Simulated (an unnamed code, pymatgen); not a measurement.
# From a powder pattern to the unit cell

Radiation: neutrons of λ = 1 Å. One phase. It contains Os and Zr. Its calculated density is 17.91 g/cm³.

Simulated with pymatgen: kinematic powder neutron diffraction, constant wavelength, bound coherent scattering lengths of natural elements, Lorentz factor 1/(sin² θ cos θ), nuclear scattering alone; isotropic B of 1.1 Å² (Os) and 1.39 Å² (Zr). Listed are lines of intensity 1 or more between 0° and 70°.

```tsv
2θ (°)	I
13.656	9.6
22.390	19.2
26.319	100.0
27.512	48.2
31.873	9.0
34.820	3.9
39.300	11.1
41.792	47.6
45.697	45.9
47.919	4.1
51.460	5.8
53.502	19.8
54.171	30.9
56.793	3.2
58.708	2.6
61.817	7.3
63.640	38.4
66.616	9.0
```

Find the lattice, the cell and the symmetry.

Take 1/d² = (2 sin θ/λ)² for each line. The values are whole multiples N of one number, 0.018847 Å⁻², so the metric is cubic with N = h² + k² + l².

```
2θ (°)  1/d² (Å⁻²)   N       hkl  a = d√N (Å)
13.656     0.05654   3       111       7.2843
22.390     0.15077   8       220       7.2842
26.319     0.20732  11       311       7.2841
27.512     0.22617  12       222       7.2840
31.873     0.30156  16       400       7.2841
34.820     0.35810  19       331       7.2841
39.300     0.45232  24       422       7.2842
41.792     0.50886  27  511, 333       7.2842
45.697     0.60309  32       440       7.2842
47.919     0.65964  35       531       7.2842
51.460     0.75388  40       620       7.2842
53.502     0.81041  43       533       7.2842
54.171     0.82926  44       622       7.2842
56.793     0.90467  48       444       7.2841
58.708     0.96120  51  551, 711       7.2841
61.817     1.05542  56       642       7.2842
63.640     1.11198  59  731, 553       7.2841
66.616     1.20622  64       800       7.2841
```

Cell: a = 7.2842 Å; volume 386.5 Å³.

All indices obey h, k, l all odd or all even, so the lattice is face-centred (F). The space group sets no further condition on zones or rows. Absences alone leave F23, Fm-3, F432, F-43m and Fm-3m; intensities must choose among them. The listed lines don't settle it: they also obey conditions that the true group lacks (for one, 0kl: k+l=4n), since the lines that break them are weak, overlapped or out of range. Groups such as Fd-3, Fd-3m and F4_132, each with conditions of its own, can't be excluded from this list.

The cell's mass is ρV/1.6605 = 4169 u, which 4 × ZrOs5 (1042.37 u each) matches.

Structure used (ZrOs5, F-43m (no. 216)):

| site | atom | x | y | z |
| --- | --- | --- | --- | --- |
| 16e | Os | 0.8759 | 0.3759 | 0.8759 |
| 4d | Os | 1/4 | 1/4 | 3/4 |
| 4a | Zr | 0 | 0 | 0 |

The structure is made up (other elements in a known structure type) and was relaxed with DFT (PBE) in that symmetry; it need not be stable.

What the underlying runs cost (ZrOs5), all on 4 threads of AMD EPYC 7B13 (Zen 3), shared host:

| program | run | level | atoms | k-mesh | cutoff | wall time |
| --- | --- | --- | --- | --- | --- | --- |
| pymatgen | neutron powder pattern | – | – | – | – | 1.7 s |
| unnamed code | cell relaxation | PBE | 6 | 7×7×7 | 420 eV | 19 s |

[Logs are printed without paths, hosts, clocks, repeated set-up lines and the standing remarks that a program may print on its own settings, such as how far it seeks lower states.]

[A formula made up here can match a known compound.]
